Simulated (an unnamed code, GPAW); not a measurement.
**Graphene, current along armchair, 2 cells wide; a Ti atom over a ring: transmission at several levels**

How well does graphene, current along armchair, 2 cells wide; a Ti atom over a ring conduct at low bias, and how far do basis and functional move the answer?

Calculated with GPAW 26.7.0 and the unnamed code; unnamed-code plane waves; Landauer transmission by layers, zero bias; PAW set soft_1, in the first sound run; inputs show where later runs differ.

## (1) The structure

The cell holds 65 atoms: 64 C and 1 Ti. Its edges and angles: a = 4.920 Å, b = 12.000 Å, c = 34.087 Å, α = 90.0°, β = 90.0°, γ = 90.0°. Regions: left lead, 24 atoms (24 C); channel, 17 atoms (16 C and 1 Ti); right lead, 24 atoms (24 C). Vacuum lies along b. The structure is stacked along c, and the current runs across the ab planes.

## (2) Plane-wave reference (LDA)

A plane-wave run comes first: its basis does not favour the atoms, so it serves as the reference for the orbital bases.

Contents of input.yaml:

```yaml
crystal:
  lattice:
    - [4.92, 0.0, 0.0]
    - [0.0, 12.0, 0.0]
    - [0.0, 0.0, 34.086759893]
  atoms:
    - { symbol: C, position: [0.0, 0.5, 0.01041875] }
    - { symbol: C, position: [0.5, 0.5, 0.01041875] }
    - { symbol: C, position: [0.0, 0.5, 0.05208125] }
    - { symbol: C, position: [0.5, 0.5, 0.05208125] }
    - { symbol: C, position: [0.25, 0.5, 0.07291875] }
    - { symbol: C, position: [0.75, 0.5, 0.07291875] }
    - { symbol: C, position: [0.25, 0.5, 0.11458125] }
    - { symbol: C, position: [0.75, 0.5, 0.11458125] }
    - { symbol: C, position: [0.0, 0.5, 0.13541875] }
    - { symbol: C, position: [0.5, 0.5, 0.13541875] }
    - { symbol: C, position: [0.0, 0.5, 0.17708125] }
    - { symbol: C, position: [0.5, 0.5, 0.17708125] }
    - { symbol: C, position: [0.25, 0.5, 0.19791875] }
    - { symbol: C, position: [0.75, 0.5, 0.19791875] }
    - { symbol: C, position: [0.25, 0.5, 0.23958125] }
    - { symbol: C, position: [0.75, 0.5, 0.23958125] }
    - { symbol: C, position: [0.0, 0.5, 0.26041875] }
    - { symbol: C, position: [0.5, 0.5, 0.26041875] }
    - { symbol: C, position: [0.0, 0.5, 0.30208125] }
    - { symbol: C, position: [0.5, 0.5, 0.30208125] }
    - { symbol: C, position: [0.25, 0.5, 0.32291875] }
    - { symbol: C, position: [0.75, 0.5, 0.32291875] }
    - { symbol: C, position: [0.25, 0.5, 0.36458125] }
    - { symbol: C, position: [0.75, 0.5, 0.36458125] }
    - { symbol: C, position: [0.0, 0.5, 0.38541875], spin: 0.5 }
    - { symbol: C, position: [0.5, 0.5, 0.38541875] }
    - { symbol: Ti, position: [0.25, 0.645833333, 0.40625625] }
    - { symbol: C, position: [0.0, 0.5, 0.42708125], spin: 0.5 }
    - { symbol: C, position: [0.5, 0.5, 0.42708125] }
    - { symbol: C, position: [0.25, 0.5, 0.44791875] }
    - { symbol: C, position: [0.75, 0.5, 0.44791875] }
    - { symbol: C, position: [0.25, 0.5, 0.48958125] }
    - { symbol: C, position: [0.75, 0.5, 0.48958125] }
    - { symbol: C, position: [0.0, 0.5, 0.51041875] }
    - { symbol: C, position: [0.5, 0.5, 0.51041875] }
    - { symbol: C, position: [0.0, 0.5, 0.55208125] }
    - { symbol: C, position: [0.5, 0.5, 0.55208125] }
    - { symbol: C, position: [0.25, 0.5, 0.57291875] }
    - { symbol: C, position: [0.75, 0.5, 0.57291875] }
    - { symbol: C, position: [0.25, 0.5, 0.61458125] }
    - { symbol: C, position: [0.75, 0.5, 0.61458125] }
    - { symbol: C, position: [0.0, 0.5, 0.63541875] }
    - { symbol: C, position: [0.5, 0.5, 0.63541875] }
    - { symbol: C, position: [0.0, 0.5, 0.67708125] }
    - { symbol: C, position: [0.5, 0.5, 0.67708125] }
    - { symbol: C, position: [0.25, 0.5, 0.69791875] }
    - { symbol: C, position: [0.75, 0.5, 0.69791875] }
    - { symbol: C, position: [0.25, 0.5, 0.73958125] }
    - { symbol: C, position: [0.75, 0.5, 0.73958125] }
    - { symbol: C, position: [0.0, 0.5, 0.76041875] }
    - { symbol: C, position: [0.5, 0.5, 0.76041875] }
    - { symbol: C, position: [0.0, 0.5, 0.80208125] }
    - { symbol: C, position: [0.5, 0.5, 0.80208125] }
    - { symbol: C, position: [0.25, 0.5, 0.82291875] }
    - { symbol: C, position: [0.75, 0.5, 0.82291875] }
    - { symbol: C, position: [0.25, 0.5, 0.86458125] }
    - { symbol: C, position: [0.75, 0.5, 0.86458125] }
    - { symbol: C, position: [0.0, 0.5, 0.88541875] }
    - { symbol: C, position: [0.5, 0.5, 0.88541875] }
    - { symbol: C, position: [0.0, 0.5, 0.92708125] }
    - { symbol: C, position: [0.5, 0.5, 0.92708125] }
    - { symbol: C, position: [0.25, 0.5, 0.94791875] }
    - { symbol: C, position: [0.75, 0.5, 0.94791875] }
    - { symbol: C, position: [0.25, 0.5, 0.98958125] }
    - { symbol: C, position: [0.75, 0.5, 0.98958125] }
magnetization:
  spin_polarized: true
kpoints:
  mp_grid: { grid: [9, 1, 2] }
hamiltonian:
  xc: lda
  pseudopotentials: { kind: paw, paw: { folder: soft_1 }, xc_functional: pbe }
scf:
  occupations: { method: fermi_dirac, width: 0.1 }
output:
  transmission: { leads: [[0, 8]], e_range: [-1, 1], de: 0.05, kmesh: [24, 1] }
  write_potential: true
  write_density: true
  volumetric_format: npy
  elf: true
```

Command:

```sh
dft run input.yaml --threads 4 --pin off --max-ram 12288MiB --backend cpu --events-out ev --progress --plain --runs-dir out
```

Numbers of over 12 decimals in the logs are rounded to 6 here.

What it wrote:

```text
Warning: the atoms were moved onto the symmetric positions of the space group found under crystal.symmetry.tolerance 1.0e-5 (fractional; no operation is sought that the atoms, as they stand in a round, miss by more than twice it, and no atom is moved by as much as it), and the run uses the moved positions. Before a round's move an operation carried an atom to 4.20e-4 Å from where it should land, the largest such dist [...]
Engine: dft, aarch64-unknown-linux-gnu
Pseudopotentials: kind: paw
Pseudopotential: C, paw, valence charge 4, recommended cutoff 420 eV (normal), soft_1/C.paw
Pseudopotential: Ti, paw, valence charge 12, recommended cutoff 420 eV (normal), soft_1/Ti.paw
Functional definition: SPW92
  exchange = slater_x
  correlation = pw_c
Crystal: 65 atoms, lattice volume = 2012.482 Å³
Basis set: ecut = 420 eV, 39313 PW (Γ)
Bands: 200, of which v1, the nominal top of the filled ones, is band 134 counted from 1 (133 counted from 0)
Symmetry: 2 space group operations
Space group: Pm (ITA 6), of the structure as read, at distance tolerance 1.3e-4 Å
Magnetic group: BNS 6.18 (UNI 25), of the structure as read, at distance tolerance 1.3e-4 Å
k-points: 10 of 18 (time reversal used)
Non-local potential: C, projectors of the file, l = 0: 2, l = 1: 2, l = 2: 1
Non-local potential: Ti, projectors of the file, l = 0: 3, l = 1: 2, l = 2: 3, l = 3: 1
PAW form: soft (Blöchl's): semilocal exchange-correlation on the pseudo side does not see the compensation charge
PAW frozen core: C, regenerated for the run's functional, and the local potential with it (the file was generated under x = pbe(κ = 0.804, μ = 0.219515), c = pbe(β = 0.066725))
PAW frozen core: Ti, regenerated for the run's functional, and the local potential with it (the file was generated under x = pbe(κ = 0.804, μ = 0.219515), c = pbe(β = 0.066725))
PAW one-centre angular grid: C, 110 points (default); XC on 64 Gauss nodes
PAW one-centre angular grid: Ti, 590 points (default); XC on 64 Gauss nodes
Initial density: superposition of atomic densities (neutral atoms: chi_scale 0, normalization atom)
Starting moments: Σ|m| = 1 μB on 2 of 65 sites
Initial wavefunctions: pseudopotential atomic-orbital guess
Functional: x = slater, c = lda
SCF iter   1: F=—  HF=-18027.391573 eV  |F-HF|=—  |Δ(HF+E_count)|=         —  Δρ=3.66e-2 (↑3.66e-2 ↓3.66e-2)  dr2=1.61e2  dr2_m=1.59e-1  M=0.055 μB ∫|m|=0.103 μB  β_m=0.30  ethr=3.10e-3  ⟨swp⟩=9.7  Hψ=25567  notcnv=0  defer=577
Mixer restart at iter 1: flushing history
preconditioner: auto → LDOS  [metal: Δε(μ)=0.065 eV  Ē_g=15.947 eV  σ=0.100 eV  W_gap=0.16  n_scr=256 (ndim 8)  ℏωp=13.3 eV  f_vac=0.637  D(μ)=7.88/eV (n_scr^D=22)]
spin=Collinear: LDOS preconditioning applied to the charge; magnetization (m = ρ↑ − ρ↓) channel mixes plain (no charge-response kernel on spin).
SCF iter   2: F=—  HF=-18005.578425 eV  |F-HF|=—  |Δ(HF+E_count)|=    2.18e1  Δρ=2.29e-2 (↑2.29e-2 ↓2.29e-2)  dr2=6.41e1  dr2_m=7.87e-2  M=0.067 μB ∫|m|=0.114 μB  β_m=0.54  ethr=3.10e-3  ⟨swp⟩=4.7  Hψ=8291  notcnv=0  defer=875
SCF iter   3: F=—  HF=-17996.980325 eV  |F-HF|=—  |Δ(HF+E_count)|=    8.60e0  Δρ=8.39e-3 (↑8.39e-3 ↓8.01e-3)  dr2=1.03e1  dr2_m=3.52e-3  M=0.071 μB ∫|m|=0.100 μB  β_m=0.60  ethr=3.10e-3  ⟨swp⟩=13.4  Hψ=16244  notcnv=0  defer=867
SCF iter   4: F=—  HF=-17996.370531 eV  |F-HF|=—  |Δ(HF+E_count)|=   6.10e-1  Δρ=4.84e-3 (↑4.84e-3 ↓4.23e-3)  dr2=4.55e0  dr2_m=3.26e-3  M=0.109 μB ∫|m|=0.121 μB  β_m=0.69  ethr=3.10e-3  ⟨swp⟩=2.1  Hψ=4771  notcnv=0  defer=879
SCF iter   5: F=—  HF=-17996.327625 eV  |F-HF|=—  |Δ(HF+E_count)|=   4.29e-2  Δρ=4.81e-3 (↑4.81e-3 ↓4.02e-3)  dr2=2.60e0  dr2_m=4.65e-3  M=0.201 μB ∫|m|=0.209 μB  β_m=0.57  ethr=1.70e-3  ⟨swp⟩=2.1  Hψ=4227  notcnv=0  defer=912
SCF iter   6: F=—  HF=-17996.136705 eV  |F-HF|=—  |Δ(HF+E_count)|=   1.91e-1  Δρ=2.84e-3 (↑2.84e-3 ↓1.19e-3)  dr2=6.52e-1  dr2_m=1.83e-2  M=0.424 μB ∫|m|=0.429 μB  β_m=0.77  ethr=9.70e-4  ⟨swp⟩=4.0  Hψ=5129  notcnv=0  defer=892
SCF iter   7: F=—  HF=-17996.114425 eV  |F-HF|=—  |Δ(HF+E_count)|=   2.23e-2  Δρ=2.90e-3 (↑2.90e-3 ↓1.11e-3)  dr2=2.07e-1  dr2_m=6.23e-2  M=1.025 μB ∫|m|=1.047 μB  β_m=0.88  ethr=2.43e-4  ⟨swp⟩=2.8  Hψ=5934  notcnv=0  defer=886
SCF iter   8: F=—  HF=-17996.333920 eV  |F-HF|=—  |Δ(HF+E_count)|=         —  Δρ=5.24e-3 (↑5.24e-3 ↓4.47e-3)  dr2=1.55e-1  dr2_m=4.17e-1  M=2.122 μB ∫|m|=2.152 μB  β_m=1.00  ethr=7.73e-5  ⟨swp⟩=3.5  Hψ=5276  notcnv=0  defer=876  κ⁻¹=4.2e-5(r=6)
SCF iter   9: F=—  HF=-17996.373541 eV  |F-HF|=—  |Δ(HF+E_count)|=   3.96e-2  Δρ=6.55e-3 (↑6.55e-3 ↓3.94e-3)  dr2=8.84e-1  dr2_m=4.59e-1  M=2.463 μB ∫|m|=2.480 μB  β_m=0.88  ethr=1.87e-5  ⟨swp⟩=3.2  Hψ=7525  notcnv=0  defer=873
[...]
SCF iter  25: F=—  HF=-17996.254972 eV  |F-HF|=—  |Δ(HF+E_count)|=   5.02e-8  Δρ=6.34e-7 (↑6.34e-7 ↓4.46e-7)  dr2=1.25e-8  dr2_m=4.64e-9  M=2.423 μB ∫|m|=2.481 μB  β_m=0.81  ethr=6.26e-12  ⟨swp⟩=13.8  Hψ=14735  notcnv=0
iter 26 did not close the SCF: its close was put off for the readings that it lacked (scf_convergence_deferred on its scf_iter line)
SCF iter  26: F=-17996.254972 eV  HF=-17996.254972 eV  |F-HF|=1.89e-8  |Δ(HF+E_count)|=   2.21e-8  Δρ=6.11e-7 (↑6.11e-7 ↓1.91e-7)  dr2=2.71e-8  dr2_m=2.34e-9  M=2.423 μB ∫|m|=2.481 μB  β_m=0.90  ethr=4.67e-12  ⟨swp⟩=3.0  Hψ=8093  notcnv=0
iter 27 did not close the SCF: its close was put off for the readings that it lacked (scf_convergence_deferred on its scf_iter line)
SCF iter  27: F=-17996.254972 eV  HF=-17996.254972 eV  |F-HF|=8.23e-9  |Δ(HF+E_count)|=   1.27e-9  Δρ=2.93e-7 (↑2.93e-7 ↓2.67e-7)  dr2=1.07e-8  dr2_m=1.79e-10  M=2.423 μB ∫|m|=2.481 μB  β_m=0.71  ethr=4.67e-12  ⟨swp⟩=1.1  Hψ=11147  notcnv=0
iter 28 did not close the SCF: its close was put off for the readings that it lacked (scf_convergence_deferred on its scf_iter line)
SCF iter  28: F=-17996.254972 eV  HF=-17996.254972 eV  |F-HF|=5.06e-10  |Δ(HF+E_count)|=   1.37e-9  Δρ=6.60e-8 (↑6.60e-8 ↓6.47e-8)  dr2=7.39e-10  dr2_m=1.49e-11  M=2.423 μB ∫|m|=2.481 μB  β_m=0.66  ethr=3.99e-12  ⟨swp⟩=1.0  Hψ=10484  notcnv=0
iter 29 met the thresholds in force, and the SCF goes on: an eigenvalue changes by 1.56 meV, over its tolerance of 1.00 meV (output.eigenvalues, Limitations)
SCF iter  29: F=-17996.254972 eV  HF=-17996.254972 eV  |F-HF|=4.66e-10  |Δ(HF+E_count)|=  2.33e-10  Δρ=7.28e-8 (↑7.28e-8 ↓2.75e-8)  dr2=3.84e-10  dr2_m=2.29e-11  M=2.423 μB ∫|m|=2.481 μB  β_m=0.73  ethr=1.00e-12  ⟨swp⟩=1.0  Hψ=8439  notcnv=0
SCF iter  30: F=-17996.254972 eV  HF=-17996.254972 eV  |F-HF|=2.44e-10  |Δ(HF+E_count)|=  1.78e-10  Δρ=1.69e-8 (↑1.69e-8 ↓1.32e-8)  dr2=3.92e-11  dr2_m=1.12e-12  M=2.423 μB ∫|m|=2.481 μB  ethr=1.00e-12  ⟨swp⟩=1.1  Hψ=8145  notcnv=0
SCF 1 converged in 30 iterations: F = -17996.254972 eV  dr2 = 3.92e-11
  greatest PAW one-centre occupation: 0.998 electrons in one spin orbital (limit 2), on the Ti atom at site 26 (counted from 0), in its partial waves of l = 0
transmission: 116 of 1118 steps passed
transmission: 229 of 1118 steps passed
[...]
transmission: 1118 of 1118 steps passed
WARN: The input density's exchange-correlation potential varies sharply where the density is thin. Do not read a vacuum level from v_tot or v_xc, or from such a field of the output density. On a cell that repeats whose density bears no net charge and no dipole along the vacuum's axis use v_es (v_loc + v_h of the components); under efield.dipole_correction with no amplitude use v_es + v_field, which holds any external [...]
SCF converged after 30 iterations
an eigenvalue changed by more than its tolerance at an iteration that met the thresholds in force, so the SCF went on 1 time: the last check found none over its tolerance
Magnetization: 2.4232 μB (135.2116 up, 132.7884 down)
Absolute magnetization: 2.4827 μB (∫|ρ↑−ρ↓|, with the PAW one-centre terms)
Spin contamination: 0.0922 ħ² per cell (⟨S²⟩ above its minimum at these occupations)
Per-site moments (μB) at R_I (Å): [(0.000138542, 0.585808), (0.00013854, 0.585808), (-1.5143338189129606e-6, 0.585808), (-1.5162832358251927e-6, 0.585808), (0.000193293, 0.585808), (0.000216296, 0.585808), (-0.000105519, 0.585808), (0.000311279, 0.585808), (0.000275499, 0.585808), (0.000275499, 0.585808), (0.00043969, 0.585808), (0.00043969, 0.585808), (0.000370054, 0.585808), (0.000463771, 0.585808), (0.000750764, 0 [...]
Free energy (F): -17996.254972 eV
Harris-Foulkes:  -17996.254972 eV  (|F-HF|=2.44e-10)
Internal energy: -17996.059988 eV  (E = F + TS)
E sigma→0 (E₀):  -17996.157480 eV
Entropy (-TS):   -0.194984 eV (-3.000 meV/atom)
Fermi energy:    -0.870888 eV
--- Per-component energies (eV) ---
  E_band       = -2941.021018
  E_kinetic    = 5960.209278
  E_local      = -63411.353367  (includes V_loc(G=0)·N_el)
  E_nonlocal   = 1636.798367
  E_hartree    = 28714.322443
  E_xc         = -3087.455176
  E_vxc        = -3820.497482  (∫ρ·V_xc dr)
  E_paw        = -6926.085693  (= ΣΔE_a)
  E_vpaw       = -734.823294  (= ΣTr[D̂ρ^β])
  E_aug_tail   = 0.000776  (compensation charges beyond the density's cutoff)
  E_ewald      = 19113.156155
  E_core_change = 4.347229  (= ΣΔE_core)
  E_smearing   = -0.194984  (= −TS)
  E_closure    = -0.000000  (closes the sum)
  Σ components = -17996.254972   (vs F -17996.254972, Δ=0.00e0)
--- Band table (eV; the first three rows and the last of 20) ---
  k-point 0 ↑: bands = [... 130 lower, -3.3700, -3.3698, -1.6263, -1.4920, -1.1833, -0.9650, -0.5793, 0.2020, ... 62 higher]
  k-point 1 ↑: bands = [... 130 lower, -3.3705, -3.3702, -1.6263, -1.4920, -1.1822, -0.9650, -0.5800, 0.2019, ... 62 higher]
  k-point 2 ↑: bands = [... 130 lower, -2.8394, -2.7766, -1.5729, -1.4317, -1.1762, -0.9284, -0.5542, 0.0430, ... 62 higher]
  k-point 9 ↓: bands = [... 130 lower, -2.2271, -1.9985, -0.8551, -0.5186, -0.1839, 0.2066, 0.3450, 0.3984, ... 62 higher]
--- Transmission ---
  basis      : 517 plane waves across, 43 finite elements along
  points     : 13, standing for a mesh of 24 x 1
  energies   : 41 from -1.000000 to 1.000000 eV about the Fermi level, 0.050000 eV apart; the leads are filled to 0.000000 eV, and channels, transmission and decay are at 0.000000 eV
  crystal 0  : C8, at the sites [0, 8], period 4.2608 Å, over 31.96 Å; its Hamiltonian steps by up to 45.2 meV: too much for a lead, lay more layers or, if its atoms are ordered, name the step of that order
    offset         : up to 0.0000 Å between an atom of the period and one for which it stands
    channels       : 8.333333e-2 up, 8.333333e-2 down
    conductance    : none, the energies end too early or step too widely for 300 K: set another output.transmission.e_range or a lower de, or, where they end at an eighth of basis.ecutwfc, a higher one
    slowest decay  : 0.0440 /Å at (0.3750, 0.0000)
  junction   : crystal 0 to crystal 0, -2.84 to 26.99 Å
    transmission   : 9.227560e-6 up, 7.377524e-2 down
    conductance    : none, the energies end too early or step too widely for 300 K: set another output.transmission.e_range or a lower de, or, where they end at an eighth of basis.ecutwfc, a higher one
```

It took 68 min on 4 threads of Arm Neoverse V2, shared host; peak memory 9.5 GiB; 4.3 h of CPU time.

Numbers from this step:

```
free energy                                : -17996.2550 eV
smearing term TS                           : 0.1950 eV
magnetization                              : 2.423 μB
absolute magnetization                     : 2.483 μB
symmetry operations                        : 2
lead level                                 : 0 eV from the Fermi level
transmission at the Fermi level, spin up   : 9.23e-6
transmission at the Fermi level, spin down : 0.07378
lead channels, spin up                     : 0.08333
lead channels, spin down                   : 0.08333
step of the potential along the lead       : 45.2 meV
offset of the lead                         : 0 Å
slowest decay of the lead                  : 0.044 Å⁻¹
```

Each spin. The transmission, zone mean by energy, zero at the Fermi level:

```
energy (eV)  T, spin up  T, spin down
     -1.000       0.241         0.273
     -0.900       0.215         0.240
     -0.800       0.196         0.213
     -0.700       0.174         0.184
     -0.600       0.145         0.156
     -0.500       0.123         0.133
     -0.450      0.0912         0.116
     -0.350      0.0148        0.0782
     -0.250      0.0218        0.0768
     -0.150      0.0120        0.0752
     -0.050     0.00232        0.0749
      0.000      9.2e-6        0.0738
      0.050     0.00740        0.0729
      0.150      0.0774        0.0710
      0.250       0.152         0.149
      0.300       0.156         0.160
      0.350       0.143         0.159
      0.450      0.0969         0.115
      0.500      0.0798         0.151
      0.550       0.114         0.211
      0.600      0.0509         0.279
      0.700      0.0520         0.371
      0.800       0.183         0.377
      0.900       0.340         0.393
      1.000       0.406         0.361
```

Each spin. Table of open channels, zone mean by energy, zero at the Fermi level:

```csv
energy (eV),"channels, spin up","channels, spin down"
-1.000,0.5,0.5
-0.900,0.5,0.5
-0.800,0.417,0.417
-0.700,0.333,0.333
-0.600,0.25,0.25
-0.500,0.25,0.25
-0.450,0.25,0.25
-0.350,0.0833,0.0833
-0.250,0.0833,0.0833
-0.150,0.0833,0.0833
-0.050,0.0833,0.0833
0.000,0.0833,0.0833
0.050,0.0833,0.0833
0.150,0.0833,0.0833
0.250,0.25,0.25
0.350,0.25,0.25
0.450,0.333,0.333
0.500,0.333,0.333
0.600,0.417,0.417
0.700,0.5,0.5
0.800,0.5,0.5
0.900,0.667,0.667
1.000,0.667,0.667
```

At 0.0000 eV from the Fermi level; k in fractions of b1, b2; points that symmetry leaves. k resolved, by row:

| spin | k1 | k2 | weight | t_junction_0 | channels_crystal_0 |
| --- | --- | --- | --- | --- | --- |
| up | 0 | 0 | 0.04167 | 0 | 0 |
| up | 0.04167 | 0 | 0.08333 | 0 | 0 |
| up | 0.08333 | 0 | 0.08333 | 0 | 0 |
| up | 0.125 | 0 | 0.08333 | 0 | 0 |
| up | 0.1667 | 0 | 0.08333 | 0 | 0 |
| up | 0.2083 | 0 | 0.08333 | 0 | 0 |
| up | 0.25 | 0 | 0.08333 | 0 | 0 |
| up | 0.2917 | 0 | 0.08333 | 0 | 0 |
| up | 0.3333 | 0 | 0.08333 | 1.11e-4 | 1 |
| up | 0.375 | 0 | 0.08333 | 0 | 0 |
| up | 0.4167 | 0 | 0.08333 | 0 | 0 |
| up | 0.4583 | 0 | 0.08333 | 0 | 0 |
| up | 0.5 | 0 | 0.04167 | 0 | 0 |
| dn | 0 | 0 | 0.04167 | 0 | 0 |
| dn | 0.04167 | 0 | 0.08333 | 0 | 0 |
| dn | 0.08333 | 0 | 0.08333 | 0 | 0 |
| dn | 0.125 | 0 | 0.08333 | 0 | 0 |
| dn | 0.1667 | 0 | 0.08333 | 0 | 0 |
| dn | 0.2083 | 0 | 0.08333 | 0 | 0 |
| dn | 0.25 | 0 | 0.08333 | 0 | 0 |
| dn | 0.2917 | 0 | 0.08333 | 0 | 0 |
| dn | 0.3333 | 0 | 0.08333 | 0.8853 | 1 |
| dn | 0.375 | 0 | 0.08333 | 0 | 0 |
| dn | 0.4167 | 0 | 0.08333 | 0 | 0 |
| dn | 0.4583 | 0 | 0.08333 | 0 | 0 |
| dn | 0.5 | 0 | 0.04167 | 0 | 0 |

Crystal 0, spin up, k parallel (0, 0); distinct values, listed up to 1.5 1/Å. Table of Im kz of the slowest decaying states by energy, zero at the Fermi level:

| energy (eV) | decay 1 (Å⁻¹) | decay 2 (Å⁻¹) | decay 3 (Å⁻¹) | decay 4 (Å⁻¹) |
| --- | --- | --- | --- | --- |
| -1.000 | 0.214 | 0.400 | 0.478 | 0.478 |
| -0.900 | 0.216 | 0.407 | 0.479 | 0.479 |
| -0.850 | 0.217 | 0.411 | 0.479 | 0.479 |
| -0.750 | 0.218 | 0.418 | 0.478 | 0.478 |
| -0.700 | 0.219 | 0.421 | 0.478 | 0.478 |
| -0.600 | 0.219 | 0.428 | 0.475 | 0.475 |
| -0.500 | 0.219 | 0.435 | 0.472 | 0.472 |
| -0.450 | 0.219 | 0.438 | 0.470 | 0.470 |
| -0.350 | 0.218 | 0.444 | 0.466 | 0.466 |
| -0.300 | 0.218 | 0.447 | 0.463 | 0.463 |
| -0.200 | 0.216 | 0.453 | 0.457 | 0.458 |
| -0.100 | 0.214 | 0.451 | 0.451 | 0.458 |
| -0.050 | 0.212 | 0.447 | 0.447 | 0.461 |
| 0.000 | 0.211 | 0.443 | 0.443 | 0.463 |
| 0.050 | 0.209 | 0.439 | 0.439 | 0.466 |
| 0.100 | 0.208 | 0.435 | 0.435 | 0.469 |
| 0.200 | 0.204 | 0.425 | 0.425 | 0.474 |
| 0.300 | 0.199 | 0.415 | 0.415 | 0.478 |
| 0.350 | 0.197 | 0.409 | 0.409 | 0.481 |
| 0.450 | 0.191 | 0.397 | 0.397 | 0.485 |
| 0.500 | 0.188 | 0.390 | 0.390 | 0.487 |
| 0.600 | 0.182 | 0.376 | 0.376 | 0.492 |
| 0.700 | 0.174 | 0.360 | 0.360 | 0.496 |
| 0.750 | 0.170 | 0.352 | 0.352 | 0.498 |
| 0.850 | 0.161 | 0.333 | 0.333 | 0.502 |
| 0.900 | 0.156 | 0.323 | 0.323 | 0.504 |
| 1.000 | 0.146 | 0.301 | 0.301 | 0.507 |

(Continued in part 2 of 3.)

[Logs are printed without paths, hosts, clocks, repeated set-up lines and the standing remarks that a program may print on its own settings, such as how far it seeks lower states.]

[Hosts, paths, dates, database ids (printed as entryN), source tags and the programs' standing remarks are cut or masked in the printed files.]
